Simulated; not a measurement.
# I(V) of Cu(111) / 4.5 Å / 5 layers Ni(111) / 4.5 Å / Cu(111)

Wanted: I(V), the biased transmission and the potential profile of Cu(111) / 4.5 Å / 5 layers Ni(111) / 4.5 Å / Cu(111).

Method: plane-wave DFT, PBE, PAW files, collinear spin; density and current solved under bias between two reservoirs (Landauer), atoms on ideal sites; PAW set soft_1.

### 1. The starting structure

The cell holds 29 atoms: 24 Cu and 5 Ni. Its edges and angles: a = 2.556 Å, b = 2.556 Å, c = 76.650 Å, α = 90.0°, β = 90.0°, γ = 120.0°. It derives from Cu and Ni. Regions: left lead, 12 atoms (12 Cu); right lead, 12 atoms (12 Cu); film, 5 atoms (5 Ni). Vacuum lies along c.

### 2. With a voltage probe of 50 meV

The density is solved on a 9×9 mesh with one point along the slab's normal, since vacuum closes the cell; the transmission takes a finer 16×16 mesh, because tunnelling weighs small parts of the zone. The current is taken at 300 K, and the energy step of 0.036 eV resolves that Fermi function; the density is filled with the wider smearing of 0.1 eV, which the coarser mesh needs. The outer part of each lead acts as a reservoir. The middle film gets a voltage probe: a level width of 0.05 eV and a Fermi level of its own, at which no net current enters it.

input.yaml reads:

```yaml
crystal:
  lattice:
    - [2.5561627297, 0.0, 0.0]
    - [-1.2780813649, 2.2137018601, 0.0]
    - [0.0, 0.0, 76.6500858839]
  atoms:
    - { symbol: Cu, position: [0.0, 0.0, 0.0913240986] }
    - { symbol: Cu, position: [0.3333333333, 0.6666666667, 0.1185530065] }
    - { symbol: Cu, position: [0.6666666667, 0.3333333333, 0.1457819144] }
    - { symbol: Cu, position: [0.0, 0.0, 0.1730108223] }
    - { symbol: Cu, position: [0.3333333333, 0.6666666667, 0.2002397302] }
    - { symbol: Cu, position: [0.6666666667, 0.3333333333, 0.2274686381] }
    - { symbol: Cu, position: [0.0, 0.0, 0.254697546] }
    - { symbol: Cu, position: [0.3333333333, 0.6666666667, 0.2819264539] }
    - { symbol: Cu, position: [0.6666666667, 0.3333333333, 0.3091553618] }
    - { symbol: Cu, position: [0.0, 0.0, 0.3363842697] }
    - { symbol: Cu, position: [0.3333333333, 0.6666666667, 0.3636131776] }
    - { symbol: Cu, position: [0.6666666667, 0.3333333333, 0.3908420855] }
    - { symbol: Ni, position: [0.0, 0.0, 0.4495504346], spin: 1.0 }
    - { symbol: Ni, position: [0.3333333333, 0.6666666667, 0.4747752173], spin: 1.0 }
    - { symbol: Ni, position: [0.6666666667, 0.3333333333, 0.5], spin: 1.0 }
    - { symbol: Ni, position: [0.0, 0.0, 0.5252247827], spin: 1.0 }
    - { symbol: Ni, position: [0.3333333333, 0.6666666667, 0.5504495654], spin: 1.0 }
    - { symbol: Cu, position: [0.3333333333, 0.6666666667, 0.6091579145] }
    - { symbol: Cu, position: [0.6666666667, 0.3333333333, 0.6363868224] }
    - { symbol: Cu, position: [0.0, 0.0, 0.6636157303] }
    - { symbol: Cu, position: [0.3333333333, 0.6666666667, 0.6908446382] }
    - { symbol: Cu, position: [0.6666666667, 0.3333333333, 0.7180735461] }
    - { symbol: Cu, position: [0.0, 0.0, 0.745302454] }
    - { symbol: Cu, position: [0.3333333333, 0.6666666667, 0.7725313619] }
    - { symbol: Cu, position: [0.6666666667, 0.3333333333, 0.7997602698] }
    - { symbol: Cu, position: [0.0, 0.0, 0.8269891777] }
    - { symbol: Cu, position: [0.3333333333, 0.6666666667, 0.8542180856] }
    - { symbol: Cu, position: [0.6666666667, 0.3333333333, 0.8814469935] }
    - { symbol: Cu, position: [0.0, 0.0, 0.9086759014] }
magnetization:
  spin_polarized: true
kpoints:
  mp_grid: { grid: [9, 9, 1] }
hamiltonian:
  xc: pbe
  pseudopotentials: { kind: paw, paw: { folder: soft_1 } }
scf:
  occupations: { method: fermi_dirac, width: 0.1 }
  max_iter: 80
output:
  current_voltage:
    leads: [[5, 6], [22, 23]]
    bias: [0.5]
    kmesh: [16, 16]
    de: 0.036
    electrode_ends: [11, 17]
    voltage_probe: { sites: [12, 16], broadening: 0.05 }
  write_potential: true
  write_density: true
  volumetric_format: npy
```

Started as:

```bash
> dft run input.yaml --threads 4 --pin off --max-ram 15360MiB --backend cpu --events-out ev --progress --plain --runs-dir out
```

Numbers of over 12 decimals in the logs are rounded to 6 here.

The log of the run:

```text
Engine: dft, x86_64-unknown-linux-gnu
Pseudopotentials: kind: paw
Pseudopotential: Cu, paw, valence charge 19, recommended cutoff 420 eV (normal), soft_1/Cu.paw
Pseudopotential: Ni, paw, valence charge 18, recommended cutoff 420 eV (normal), soft_1/Ni.paw
Functional definition: PBE
  parameter kappa = 0.804
  parameter beta = 0.066725
  exchange = pbe_x(kappa = kappa, mu = beta*pi^2/3)
  correlation = pbe_c(beta = beta)
Crystal: 29 atoms, lattice volume = 433.731 Å³
Basis set: ecut = 420 eV, 8651 PW (Γ)
Bands: 331, of which v1, the nominal top of the filled ones, is band 273 counted from 1 (272 counted from 0)
Symmetry: 6 space group operations
Space group: P3m1 (ITA 156), of the structure as read, at distance tolerance 7.6e-5 Å
Magnetic group: BNS 156.49 (UNI 1279), of the structure as read, at distance tolerance 7.6e-5 Å
k-points: 12 of 81 (time reversal used)
Non-local potential: Cu, projectors of the file, l = 0: 3, l = 1: 2, l = 2: 3, l = 3: 1
Non-local potential: Ni, projectors of the file, l = 0: 3, l = 1: 2, l = 2: 3, l = 3: 1
PAW form: soft (Blöchl's): semilocal exchange-correlation on the pseudo side does not see the compensation charge
PAW one-centre angular grid: Cu, 590 points (default); XC on 64 Gauss nodes
PAW one-centre angular grid: Ni, 590 points (default); XC on 64 Gauss nodes
Starting moments: Σ|m| = 5 μB on 5 of 29 sites
Initial wavefunctions: pseudopotential atomic-orbital guess
Functional: x = pbe(κ = 0.804, μ = 0.219515), c = pbe(β = 0.066725)
SCF iter   1: F=—  HF=-188215.813007 eV  |F-HF|=—  |Δ(HF+E_count)|=         —  Δρ=1.50e-1 (↑1.32e-1 ↓1.50e-1)  dr2=3.01e3  dr2_m=8.22e0  M=0.465 μB ∫|m|=0.598 μB  β_m=0.30  ethr=3.10e-3  ⟨swp⟩=6.0  Hψ=29599  notcnv=0  defer=278
Mixer restart at iter 1: flushing history
preconditioner: auto → LDOS  [metal: Δε(μ)=0.005 eV  Ē_g=8.679 eV  σ=0.100 eV  W_gap=0.01  n_scr=68 (ndim 8)  ℏωp=31.6 eV  f_vac=0.203  D(μ)=24.01/eV (n_scr^D=286)]
spin=Collinear: LDOS preconditioning applied to the charge; magnetization (m = ρ↑ − ρ↓) channel mixes plain (no charge-response kernel on spin).
SCF iter   2: F=—  HF=-188195.417519 eV  |F-HF|=—  |Δ(HF+E_count)|=    2.04e1  Δρ=6.34e-2 (↑2.26e-2 ↓6.34e-2)  dr2=9.31e2  dr2_m=1.89e0  M=1.299 μB ∫|m|=1.430 μB  β_m=0.31  ethr=3.10e-3  ⟨swp⟩=2.3  Hψ=16611  notcnv=0  defer=859
SCF iter   3: F=—  HF=-188199.362493 eV  |F-HF|=—  |Δ(HF+E_count)|=    3.94e0  Δρ=4.56e-2 (↑4.35e-2 ↓4.56e-2)  dr2=3.87e2  dr2_m=4.20e-2  M=2.059 μB ∫|m|=2.256 μB  β_m=0.27  ethr=3.10e-3  ⟨swp⟩=2.5  Hψ=13293  notcnv=0  defer=922
SCF iter   4: F=—  HF=-188199.184747 eV  |F-HF|=—  |Δ(HF+E_count)|=   1.78e-1  Δρ=2.04e-2 (↑2.04e-2 ↓1.08e-2)  dr2=3.30e1  dr2_m=7.67e-1  M=2.896 μB ∫|m|=3.165 μB  β_m=0.54  ethr=3.10e-3  ⟨swp⟩=2.2  Hψ=12300  notcnv=0  defer=903
SCF iter   5: F=—  HF=-188201.382298 eV  |F-HF|=—  |Δ(HF+E_count)|=    2.20e0  Δρ=2.57e-2 (↑2.57e-2 ↓2.03e-2)  dr2=1.80e1  dr2_m=1.86e-1  M=3.337 μB ∫|m|=3.747 μB  β_m=0.43  ethr=3.10e-3  ⟨swp⟩=2.0  Hψ=10909  notcnv=0  defer=889
SCF iter   6: F=—  HF=-188200.203100 eV  |F-HF|=—  |Δ(HF+E_count)|=    1.18e0  Δρ=9.76e-3 (↑8.41e-3 ↓9.76e-3)  dr2=1.48e1  dr2_m=2.38e-2  M=3.514 μB ∫|m|=3.985 μB  β_m=0.50  ethr=3.10e-3  ⟨swp⟩=2.0  Hψ=10659  notcnv=0  defer=896
SCF iter   7: F=—  HF=-188200.144207 eV  |F-HF|=—  |Δ(HF+E_count)|=   5.89e-2  Δρ=2.72e-3 (↑2.72e-3 ↓2.30e-3)  dr2=2.93e-1  dr2_m=6.11e-3  M=3.340 μB ∫|m|=3.773 μB  β_m=0.44  ethr=2.71e-3  ⟨swp⟩=1.9  Hψ=8365  notcnv=0  defer=896
SCF iter   8: F=—  HF=-188200.131965 eV  |F-HF|=—  |Δ(HF+E_count)|=   1.22e-2  Δρ=1.42e-3 (↑1.13e-3 ↓1.42e-3)  dr2=8.14e-2  dr2_m=1.28e-3  M=3.338 μB ∫|m|=3.778 μB  β_m=0.42  ethr=5.36e-5  ⟨swp⟩=2.0  Hψ=11813  notcnv=0  defer=888
SCF iter   9: F=—  HF=-188200.129835 eV  |F-HF|=—  |Δ(HF+E_count)|=   2.13e-3  Δρ=3.61e-4 (↑3.22e-4 ↓3.61e-4)  dr2=2.35e-2  dr2_m=1.76e-4  M=3.325 μB ∫|m|=3.772 μB  β_m=0.49  ethr=1.49e-5  ⟨swp⟩=1.4  Hψ=8216  notcnv=0  defer=888
SCF iter  10: F=—  HF=-188200.130123 eV  |F-HF|=—  |Δ(HF+E_count)|=   2.89e-4  Δρ=2.44e-4 (↑2.44e-4 ↓2.41e-4)  dr2=9.53e-4  dr2_m=3.69e-5  M=3.309 μB ∫|m|=3.759 μB  β_m=0.44  ethr=4.30e-6  ⟨swp⟩=1.5  Hψ=8961  notcnv=0  defer=888
SCF iter  11: F=—  HF=-188200.130220 eV  |F-HF|=—  |Δ(HF+E_count)|=   9.69e-5  Δρ=1.07e-4 (↑9.28e-5 ↓1.07e-4)  dr2=1.99e-4  dr2_m=8.16e-6  M=3.306 μB ∫|m|=3.758 μB  β_m=0.47  ethr=1.74e-7  ⟨swp⟩=2.0  Hψ=11370  notcnv=0  defer=888
SCF iter  12: F=—  HF=-188200.130293 eV  |F-HF|=—  |Δ(HF+E_count)|=   7.24e-5  Δρ=7.82e-5 (↑5.38e-5 ↓7.82e-5)  dr2=5.63e-5  dr2_m=4.33e-6  M=3.303 μB ∫|m|=3.757 μB  β_m=0.52  ethr=3.65e-8  ⟨swp⟩=2.0  Hψ=11680  notcnv=0  defer=888
SCF iter  13: F=—  HF=-188200.130311 eV  |F-HF|=—  |Δ(HF+E_count)|=   1.81e-5  Δρ=5.24e-5 (↑5.24e-5 ↓4.96e-5)  dr2=2.73e-5  dr2_m=1.88e-6  M=3.303 μB ∫|m|=3.757 μB  β_m=0.45  ethr=1.03e-8  ⟨swp⟩=2.0  Hψ=12534  notcnv=0  defer=888
SCF iter  14: F=—  HF=-188200.130312 eV  |F-HF|=—  |Δ(HF+E_count)|=   7.80e-7  Δρ=2.25e-5 (↑1.72e-5 ↓2.25e-5)  dr2=9.68e-6  dr2_m=3.11e-7  M=3.302 μB ∫|m|=3.756 μB  β_m=0.40  ethr=5.00e-9  ⟨swp⟩=2.1  Hψ=12559  notcnv=0  defer=888
SCF iter  15: F=—  HF=-188200.130311 eV  |F-HF|=—  |Δ(HF+E_count)|=   1.58e-7  Δρ=1.15e-5 (↑9.52e-6 ↓1.15e-5)  dr2=1.73e-6  dr2_m=1.41e-7  M=3.302 μB ∫|m|=3.757 μB  β_m=0.41  ethr=1.77e-9  ⟨swp⟩=2.0  Hψ=11177  notcnv=0  defer=888
SCF iter  16: F=—  HF=-188200.130311 eV  |F-HF|=—  |Δ(HF+E_count)|=   1.22e-7  Δρ=8.02e-6 (↑5.62e-6 ↓8.02e-6)  dr2=4.36e-7  dr2_m=4.89e-8  M=3.302 μB ∫|m|=3.757 μB  β_m=0.39  ethr=3.18e-10  ⟨swp⟩=2.0  Hψ=11773  notcnv=0  defer=888
SCF iter  17: F=—  HF=-188200.130312 eV  |F-HF|=—  |Δ(HF+E_count)|=   1.07e-7  Δρ=3.34e-6 (↑3.02e-6 ↓3.34e-6)  dr2=5.77e-8  dr2_m=1.75e-8  M=3.302 μB ∫|m|=3.757 μB  β_m=0.38  ethr=7.99e-11  ⟨swp⟩=2.0  Hψ=12776  notcnv=0  defer=888
SCF iter  18: F=—  HF=-188200.130312 eV  |F-HF|=—  |Δ(HF+E_count)|=   2.30e-8  Δρ=1.74e-6 (↑1.23e-6 ↓1.74e-6)  dr2=2.97e-8  dr2_m=5.89e-9  M=3.302 μB ∫|m|=3.757 μB  β_m=0.52  ethr=1.06e-11  ⟨swp⟩=2.7  Hψ=13064  notcnv=0  defer=888
SCF iter  19: F=—  HF=-188200.130312 eV  |F-HF|=—  |Δ(HF+E_count)|=   3.08e-8  Δρ=5.47e-6 (↑1.60e-6 ↓5.47e-6)  dr2=1.89e-6  dr2_m=1.81e-8  M=3.302 μB ∫|m|=3.757 μB  β_m=0.40  ethr=5.44e-12  ⟨swp⟩=2.0  Hψ=13580  notcnv=0  defer=888
SCF iter  20: F=—  HF=-188200.130312 eV  |F-HF|=—  |Δ(HF+E_count)|=   3.14e-9  Δρ=3.33e-6 (↑8.58e-7 ↓3.33e-6)  dr2=1.28e-6  dr2_m=7.95e-9  M=3.302 μB ∫|m|=3.757 μB  β_m=0.35  ethr=5.44e-12  ⟨swp⟩=2.0  Hψ=11858  notcnv=0  defer=888
SCF iter  21: F=—  HF=-188200.130312 eV  |F-HF|=—  |Δ(HF+E_count)|=   1.37e-9  Δρ=1.86e-6 (↑4.94e-7 ↓1.86e-6)  dr2=5.77e-7  dr2_m=2.33e-9  M=3.302 μB ∫|m|=3.757 μB  β_m=0.42  ethr=5.44e-12  ⟨swp⟩=1.5  Hψ=8103  notcnv=0  defer=888
SCF iter  22: F=—  HF=-188200.130312 eV  |F-HF|=—  |Δ(HF+E_count)|=  7.28e-10  Δρ=1.32e-6 (↑3.20e-7 ↓1.32e-6)  dr2=2.74e-7  dr2_m=1.23e-9  M=3.302 μB ∫|m|=3.757 μB  β_m=0.71  ethr=5.44e-12  ⟨swp⟩=1.2  Hψ=7948  notcnv=0  defer=888  recentre
SCF iter  23: F=-188200.130312 eV  HF=-188200.130312 eV  |F-HF|=3.73e-8  |Δ(HF+E_count)|=   1.14e-9  Δρ=6.35e-7 (↑2.61e-7 ↓6.35e-7)  dr2=3.71e-8  dr2_m=2.39e-10  M=3.302 μB ∫|m|=3.757 μB  ethr=5.44e-12  ⟨swp⟩=10.7  Hψ=34485  notcnv=0
SCF 1 converged in 23 iterations: F = -188200.130312 eV  dr2 = 3.71e-8
  greatest PAW one-centre occupation: 1.001 electrons in one spin orbital (limit 2), on the Ni atom at site 12 (counted from 0), in its partial waves of l = 1
bias +0 V, iteration  1: dr2 7.97e-2 eV, mean Fermi level 11.9511 eV
bias +0 V, iteration  2: dr2 4.05e-2 eV, mean Fermi level 11.9515 eV
bias +0 V, iteration  3: dr2 6.75e-3 eV, mean Fermi level 11.9529 eV
bias +0 V, iteration  4: dr2 3.98e-4 eV, mean Fermi level 11.9533 eV
bias +0 V, iteration  5: dr2 4.79e-5 eV, mean Fermi level 11.9537 eV
bias +0 V, iteration  6: dr2 1.66e-5 eV, mean Fermi level 11.9537 eV
bias +0 V, iteration  7: dr2 1.80e-5 eV, mean Fermi level 11.9540 eV
bias +0 V, iteration  8: dr2 2.37e-5 eV, mean Fermi level 11.9540 eV
bias +0 V, iteration  9: dr2 9.89e-6 eV, mean Fermi level 11.9540 eV
bias +0 V, iteration 10: dr2 3.86e-7 eV, mean Fermi level 11.9539 eV
bias +0 V, iteration 11: dr2 7.30e-8 eV, mean Fermi level 11.9539 eV
transmission: 282 of 2820 steps passed
transmission: 564 of 2820 steps passed
[...]
transmission: 2820 of 2820 steps passed
bias +0.5 V, iteration  1: dr2 9.10e1 eV, mean Fermi level 11.9485 eV
bias +0.5 V, iteration  2: dr2 1.73e1 eV, mean Fermi level 11.9412 eV
bias +0.5 V, iteration  3: dr2 3.25e-1 eV, mean Fermi level 11.9566 eV
bias +0.5 V, iteration  4: dr2 3.44e-2 eV, mean Fermi level 11.9472 eV
bias +0.5 V, iteration  5: dr2 5.80e-3 eV, mean Fermi level 11.9504 eV
bias +0.5 V, iteration  6: dr2 9.71e-4 eV, mean Fermi level 11.9512 eV
bias +0.5 V, iteration  7: dr2 8.37e-4 eV, mean Fermi level 11.9518 eV
bias +0.5 V, iteration  8: dr2 1.72e-4 eV, mean Fermi level 11.9516 eV
bias +0.5 V, iteration  9: dr2 2.63e-5 eV, mean Fermi level 11.9515 eV
bias +0.5 V, iteration 10: dr2 4.36e-5 eV, mean Fermi level 11.9515 eV
bias +0.5 V, iteration 11: dr2 2.06e-5 eV, mean Fermi level 11.9515 eV
bias +0.5 V, iteration 12: dr2 6.73e-6 eV, mean Fermi level 11.9515 eV
bias +0.5 V, iteration 13: dr2 2.37e-6 eV, mean Fermi level 11.9515 eV
bias +0.5 V, iteration 14: dr2 1.29e-6 eV, mean Fermi level 11.9515 eV
bias +0.5 V, iteration 15: dr2 4.75e-7 eV, mean Fermi level 11.9515 eV
bias +0.5 V, iteration 16: dr2 5.81e-8 eV, mean Fermi level 11.9515 eV
transmission: 282 of 2820 steps passed
transmission: 564 of 2820 steps passed
[...]
transmission: 2820 of 2820 steps passed
bias +0.5 V, iteration  1: dr2 1.64e-1 eV, mean Fermi level 11.9559 eV
bias +0.5 V, iteration  2: dr2 4.68e-2 eV, mean Fermi level 11.9560 eV
bias +0.5 V, iteration  3: dr2 6.44e-3 eV, mean Fermi level 11.9539 eV
bias +0.5 V, iteration  4: dr2 4.28e-5 eV, mean Fermi level 11.9537 eV
bias +0.5 V, iteration  5: dr2 8.48e-4 eV, mean Fermi level 11.9529 eV
bias +0.5 V, iteration  6: dr2 1.76e-4 eV, mean Fermi level 11.9530 eV
bias +0.5 V, iteration  7: dr2 1.17e-5 eV, mean Fermi level 11.9531 eV
bias +0.5 V, iteration  8: dr2 4.61e-6 eV, mean Fermi level 11.9530 eV
bias +0.5 V, iteration  9: dr2 8.24e-6 eV, mean Fermi level 11.9531 eV
bias +0.5 V, iteration 10: dr2 1.14e-6 eV, mean Fermi level 11.9531 eV
bias +0.5 V, iteration 11: dr2 1.81e-6 eV, mean Fermi level 11.9530 eV
bias +0.5 V, iteration 12: dr2 1.45e-6 eV, mean Fermi level 11.9531 eV
bias +0.5 V, iteration 13: dr2 9.78e-7 eV, mean Fermi level 11.9531 eV
bias +0.5 V, iteration 14: dr2 7.85e-8 eV, mean Fermi level 11.9531 eV
transmission: 282 of 2820 steps passed
transmission: 564 of 2820 steps passed
[...]
transmission: 2820 of 2820 steps passed
bias +0.5 V, iteration  1: dr2 3.56e-2 eV, mean Fermi level 11.9511 eV
bias +0.5 V, iteration  2: dr2 7.83e-3 eV, mean Fermi level 11.9511 eV
bias +0.5 V, iteration  3: dr2 5.31e-4 eV, mean Fermi level 11.9522 eV
bias +0.5 V, iteration  4: dr2 6.62e-5 eV, mean Fermi level 11.9519 eV
bias +0.5 V, iteration  5: dr2 7.03e-5 eV, mean Fermi level 11.9526 eV
bias +0.5 V, iteration  6: dr2 5.85e-5 eV, mean Fermi level 11.9524 eV
bias +0.5 V, iteration  7: dr2 4.49e-6 eV, mean Fermi level 11.9524 eV
bias +0.5 V, iteration  8: dr2 2.26e-6 eV, mean Fermi level 11.9523 eV
bias +0.5 V, iteration  9: dr2 7.47e-7 eV, mean Fermi level 11.9524 eV
bias +0.5 V, iteration 10: dr2 7.61e-7 eV, mean Fermi level 11.9524 eV
bias +0.5 V, iteration 11: dr2 7.98e-7 eV, mean Fermi level 11.9524 eV
bias +0.5 V, iteration 12: dr2 2.29e-7 eV, mean Fermi level 11.9524 eV
bias +0.5 V, iteration 13: dr2 6.30e-8 eV, mean Fermi level 11.9524 eV
transmission: 282 of 2820 steps passed
transmission: 564 of 2820 steps passed
[...]
transmission: 2820 of 2820 steps passed
WARN: The output density's exchange-correlation potential varies sharply where the density is thin. Do not read a vacuum level from v_tot or v_xc, or from such a field of the output density. On a cell that repeats whose density bears no net charge and no dipole along the vacuum's axis use v_es (v_loc + v_h of the components); under efield.dipole_correction with no amplitude use v_es + v_field, which holds any externa [...]
SCF converged after 23 iterations
Magnetization: 3.3022 μB (274.6511 up, 271.3489 down)
Absolute magnetization: 3.7618 μB (∫|ρ↑−ρ↓|, with the PAW one-centre terms)
Spin contamination: 0.2662 ħ² per cell (⟨S²⟩ above its minimum at these occupations)
Per-site moments (μB) at R_I (Å): [(-6.935772881517548e-5, 1.054417), (-3.8116934924875404e-5, 1.054417), (-2.548954484040842e-5, 1.054417), (-9.190514617325108e-6, 1.054417), (-2.3156183428107457e-5, 1.054417), (-8.549296710819248e-5, 1.054417), (-0.000167881, 1.054417), (-0.000197822, 1.054417), (-0.000261171, 1.054417), (-0.000389226, 1.054417), (-0.0004442, 1.054417), (-0.000229389, 1.054417), (0.715112, 1.003346 [...]
Free energy (F): -188200.130312 eV
Harris-Foulkes:  -188200.130312 eV  (|F-HF|=3.73e-8)
Internal energy: -188199.636280 eV  (E = F + TS)
E sigma→0 (E₀):  -188199.883296 eV
Entropy (-TS):   -0.494032 eV (-17.036 meV/atom)
Fermi energy:    11.950052 eV
--- Per-component energies (eV) ---
  E_band       = -12784.492268
  E_kinetic    = 7970.767264
  E_local      = -1202926.067723  (includes V_loc(G=0)·N_el)
  E_nonlocal   = 20785.546978
  E_hartree    = 592525.289163
  E_xc         = -2211.989029
  E_vxc        = -2854.942210  (∫ρ·V_xc dr)
  E_paw        = -51855.358899  (= ΣΔE_a)
  E_vpaw       = -20810.502410  (= ΣTr[D̂ρ^β])
  E_aug_tail   = 0.028590  (compensation charges beyond the density's cutoff)
  E_ewald      = 447512.147376
  E_smearing   = -0.494032  (= −TS)
  E_closure    = -0.000000  (closes the sum)
  Σ components = -188200.130312   (vs F -188200.130312, Δ=0.00e0)
--- Band table (eV; the first three rows and the last of 24) ---
  k-point 0 ↑: bands = [... 269 lower, 10.3500, 10.3500, 10.3500, 10.3590, 10.3590, 10.3590, 10.3590, 10.3807, ... 54 higher]
  k-point 1 ↑: bands = [... 269 lower, 10.3612, 10.3613, 10.4744, 10.4922, 10.5168, 10.5340, 10.6705, 10.7028, ... 54 higher]
  k-point 2 ↑: bands = [... 269 lower, 10.4632, 10.4935, 10.5873, 10.6648, 10.8059, 10.8363, 10.8472, 10.9878, ... 54 higher]
  k-point 11 ↓: bands = [... 269 lower, 15.2489, 15.2489, 15.2498, 15.2498, 15.3598, 15.3598, 15.3708, 15.3708, ... 54 higher]
--- Current–voltage curve ---
  leads      : [5, 6] from 7.00 to 29.96 and [22, 23] from 46.69 to 69.65 Å, reservoirs outside 21.61 and 55.04
  electrodes : end at 29.96 and 46.69 Å
  density    : 341 bands, filled at a thermal energy of 1.000e-1 eV; current at 300 K
  bias (V)   current (A)   every other point   every other energy   edges, levels   drop (V)   electrons moved   misfit (meV)   iterations
        +0      0.0000e0            0.0000e0             0.0000e0        0.0000e0     +0.000            0.00e0           42.6   11
      +0.5     1.5398e-6           1.6319e-6            1.5370e-6      1.8048e-11     +0.470           2.87e-3           43.5   43
  At 0 V the conductance is 3.3691e-6 S, 5.9540e13 S/m².
```

The job ended after 22 min (4 threads of Intel Xeon Platinum 8488C (Sapphire Rapids), shared host; peak memory 5.4 GiB).

Reading the cycles: dr2 is the Hartree energy of the density residual (eV), the measure of convergence; HF is the Harris–Foulkes estimate of the energy, which meets the free energy F at convergence.

This step gave:

```yaml
free_energy: -188200.1303 eV
energy_at_zero_smearing: -188199.8833 eV
fermi_energy: 11.95 eV
magnetization: 3.302 μB
absolute_magnetization: 3.762 μB
conductance_at_0_v: 5.95e13 S/m²
conductance_at_0_v_per_cell: 0.04348 G₀
current_at_0p5_v: 1.54e-6 A
voltage_drop_at_0p5_v: 0.4703 V
cell_area: 5.659 Å²
i_v_at_the_lowest_positive_bias_per_cell: 0.03975 G₀
```

Cell area 5.659 Å². Table of current through one cell by bias:

```csv
bias (V),I (μA),current ampere up (μA),current_ampere down (μA)
0.000,0,0,0
0.500,1.54,0.649,0.891
```

Curves for up to five of the biases; the window between the two Fermi levels is ±V/2. The transmission per spin, zone mean, spin up by energy, zero at the mean Fermi level; read off at these points:

```csv
energy (eV),0 V,0.5 V
-0.540,-,0.00925
-0.504,-,0.0110
-0.468,-,0.0118
-0.432,-,0.0119
-0.396,-,0.0105
-0.360,-,0.00835
-0.324,-,0.00707
-0.288,0.00705,0.00685
-0.252,0.00765,0.00759
-0.216,0.00936,0.00948
-0.180,0.0123,0.0125
-0.144,0.0154,0.0152
-0.108,0.0161,0.0151
-0.072,0.0152,0.0132
-0.036,0.0151,0.0132
0.000,0.0164,0.0143
0.036,0.0173,0.0146
0.072,0.0165,0.0132
0.108,0.0147,0.0112
0.144,0.0122,0.0101
0.180,0.0110,0.00915
0.216,0.0119,0.00925
0.252,0.0142,0.0112
0.288,0.0181,0.0145
0.324,-,0.0178
0.360,-,0.0192
0.396,-,0.0175
0.432,-,0.0147
0.468,-,0.0129
0.504,-,0.0125
0.540,-,0.0132
```

Curves for up to five of the biases; the window between the two Fermi levels is ±V/2. Transmission per spin, zone mean, spin down against energy, zero at the mean Fermi level; read off at these points:

```csv
energy (eV),0 V,0.5 V
-0.540,-,0.00727
-0.504,-,0.00815
-0.432,-,0.00894
-0.396,-,0.00780
-0.324,-,0.00674
-0.288,0.00788,0.00790
-0.216,0.0114,0.0111
-0.180,0.0113,0.0106
-0.144,0.0102,0.00951
-0.072,0.00825,0.00785
-0.036,0.00882,0.00858
0.000,0.00995,0.00973
0.036,0.0116,0.0112
0.072,0.0133,0.0123
0.108,0.0140,0.0117
0.144,0.0121,0.00930
0.180,0.0105,0.00617
0.216,0.0100,0.00627
0.288,0.0111,0.00898
0.324,-,0.00929
0.396,-,0.0128
0.432,-,0.0167
0.504,-,0.0199
0.540,-,0.0200
```

[end of part 1 of 2]

[Logs are printed without paths, hosts, clocks, repeated set-up lines and the standing remarks that a program may print on its own settings, such as how far it seeks lower states.]

[Hosts, paths, dates, database ids (printed as entryN), source tags and the programs' standing remarks are cut or masked in the printed files.]
